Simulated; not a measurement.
# Band edges and screening of 1T-MBr₂ layers

How do lattice constant, gap, band edges against the vacuum and out-of-plane screening change with the metal?

**Method.** Plane waves with PAW datasets (the program's set soft_2), PBE with D3(BJ) or D4 dispersion as listed, spin-polarised where a moment is listed. Cell and atoms are relaxed, then single points with 18 Å of vacuum and a dipole correction give the bands along the symmetry path and the vacuum levels; the slope of the dipole p over the fields up to 0.1 V/Å along the normal (atoms held, so electronic screening alone; stronger fields, where run, are left out of the fit) is quoted as p/(ε₀AE), the thickness of a perfect conductor with the same dipole.

The runs side by side:

| layer | upper / lower face | dispersion | moment (μB a cell) | a (Å) | gap (eV) | ionisation energy (eV) | affinity (eV) | work function (eV) | vacuum step (eV) | outer atoms apart (Å) | equivalent conductor (Å) |
| --- | --- | --- | --- | --- | --- | --- | --- | --- | --- | --- | --- |
| 1T-ZnBr2 | Br / Br | D3 | - | 3.74 | 3.47 | 6.97 | 3.50 | - | 0.00 | 2.99 | 4.62 |
| 1T-MnBr2 | Br / Br | D3 | 5.0 | 3.82 | 1.46 | 5.89 | 4.43 | - | 0.00 | 3.05 | 4.63 |
| 1T-MgBr2 | Br / Br | D3 | - | 3.82 | 4.85 | 7.33 | 2.48 | - | 0.00 | 3.03 | 4.40 |
| 1T-CdBr2 | Br / Br | D3 | - | 3.99 | 3.30 | 7.21 | 3.91 | - | 0.00 | 3.17 | 4.65 |
| 1T-GeBr2 | Br / Br | D3 | - | 4.00 | 2.36 | 6.46 | 4.10 | - | 0.00 | 3.25 | 4.91 |
| 1T-HgBr2 | Br / Br | D3 | - | 4.06 | 2.10 | 6.92 | 4.82 | - | 0.00 | 3.22 | 4.81 |
| 1T-CaBr2 | Br / Br | D3 | - | 4.21 | 4.95 | 7.58 | 2.63 | - | 0.00 | 3.16 | 4.28 |
| 1T-SnBr2 | Br / Br | D3 | - | 4.30 | 2.27 | 6.48 | 4.21 | - | 0.00 | 3.40 | 4.88 |
| 1T-SrBr2 | Br / Br | D3 | - | 4.53 | 5.13 | 7.55 | 2.42 | - | 0.00 | 3.17 | 4.12 |

What this shows: The rows are sorted by lattice constant, from 3.74 Å (1T-ZnBr2) to 4.53 Å (1T-SrBr2). All of the 9 layers have a gap over 0.05 eV, from 1.46 eV (1T-MnBr2) to 5.13 eV (1T-SrBr2). The equivalent conductor thickness less the distance between the outer atoms runs from +0.9 to +1.7 Å. The gap shows no steady trend with the lattice constant. Ionisation energies run from 5.89 eV (1T-MnBr2) to 7.58 eV (1T-CaBr2). 1T-MnBr2 keeps a moment.

What the numbers leave out: PBE gaps usually lie under quasiparticle gaps, and spin-orbit coupling and excitons are left out. The layers are built from prototypes, and no phonons were run to test their stability; OH-capped layers and open-shell layers run without spin are not listed. In the rows with elements from Sb on, spin-orbit coupling can change gaps by tenths of an eV. Spin-polarised layers come from one ferromagnetic start in the smallest cell, without a Hubbard term, so a missing gap can be the functional's fault. The table is a selection: not every member that was run is listed.

Wall times in the study that this comes from, which may hold more runs than are used here (3 atoms, cutoff 420 eV), on shared hosts:

| run | level | formula | k-mesh | hardware | runs | wall time |
| --- | --- | --- | --- | --- | --- | --- |
| cell relaxation | PBE-D3(BJ) | ZnBr2 | 12×12×1 | 2 threads of AMD EPYC 9R45 (Zen 5) | 1 | 17 s |
| SCF, bands and DOS | PBE-D3(BJ) | ZnBr2 | 18×18×1 | 2 threads of AMD EPYC 9R45 (Zen 5) | 1 | 5 s |
| SCF and bands | PBE-D3(BJ) | ZnBr2 | 18×18×1 | 2 threads of AMD EPYC 9R45 (Zen 5) | 2 | 5.2 to 5.3 s each |
| cell relaxation | PBE-D3(BJ), spin-polarised | MnBr2 | 12×12×1 | 2 threads of AMD EPYC 9R45 (Zen 5) | 1 | 20 s |
| SCF, bands and DOS | PBE-D3(BJ), spin-polarised | MnBr2 | 18×18×1 | 2 threads of AMD EPYC 9R45 (Zen 5) | 1 | 11 s |
| SCF and bands | PBE-D3(BJ), spin-polarised | MnBr2 | 18×18×1 | 2 threads of AMD EPYC 9R45 (Zen 5) | 2 | 11 s each |
| cell relaxation | PBE-D3(BJ) | MgBr2 | 12×12×1 | 2 threads of Intel Xeon at 2.60GHz (Ice Lake) | 1 | 25 s |
| SCF, bands and DOS | PBE-D3(BJ) | MgBr2 | 12×12×1 | 2 threads of Intel Xeon at 2.60GHz (Ice Lake) | 1 | 6.3 s |
| SCF and bands | PBE-D3(BJ) | MgBr2 | 12×12×1 | 2 threads of Intel Xeon at 2.60GHz (Ice Lake) | 2 | 6.4 to 6.5 s each |
| cell relaxation | PBE-D3(BJ) | CdBr2; CaBr2 | 12×12×1 | 2 threads of Intel Xeon 6975P-C (Granite Rapids) | 2 | 20 to 26 s each |
| SCF, bands and DOS | PBE-D3(BJ) | CdBr2; CaBr2 | 12×12×1 | 2 threads of Intel Xeon 6975P-C (Granite Rapids) | 2 | 5.2 to 5.4 s each |
| SCF and bands | PBE-D3(BJ) | CdBr2; CaBr2 | 12×12×1 | 2 threads of Intel Xeon 6975P-C (Granite Rapids) | 4 | 5.3 to 5.5 s each |
| cell relaxation | PBE-D3(BJ) | GeBr2; HgBr2; SnBr2 | 12×12×1 | 2 threads of Arm Neoverse V2 | 3 | 44 to 66 s each |
| SCF, bands and DOS | PBE-D3(BJ) | GeBr2; HgBr2; SnBr2 | 18×18×1 | 2 threads of Arm Neoverse V2 | 3 | 14 to 21 s each |
| SCF and bands | PBE-D3(BJ) | GeBr2; HgBr2; SnBr2 | 18×18×1 | 2 threads of Arm Neoverse V2 | 6 | 14 to 21 s each |
| cell relaxation | PBE-D3(BJ) | SrBr2 | 12×12×1 | 2 threads of Intel Xeon Platinum 8559C (Emerald Rapids) | 1 | 26 s |
| SCF, bands and DOS | PBE-D3(BJ) | SrBr2 | 12×12×1 | 2 threads of Intel Xeon Platinum 8559C (Emerald Rapids) | 1 | 7.1 s |
| SCF and bands | PBE-D3(BJ) | SrBr2 | 12×12×1 | 2 threads of Intel Xeon Platinum 8559C (Emerald Rapids) | 2 | 7.1 to 7.7 s each |
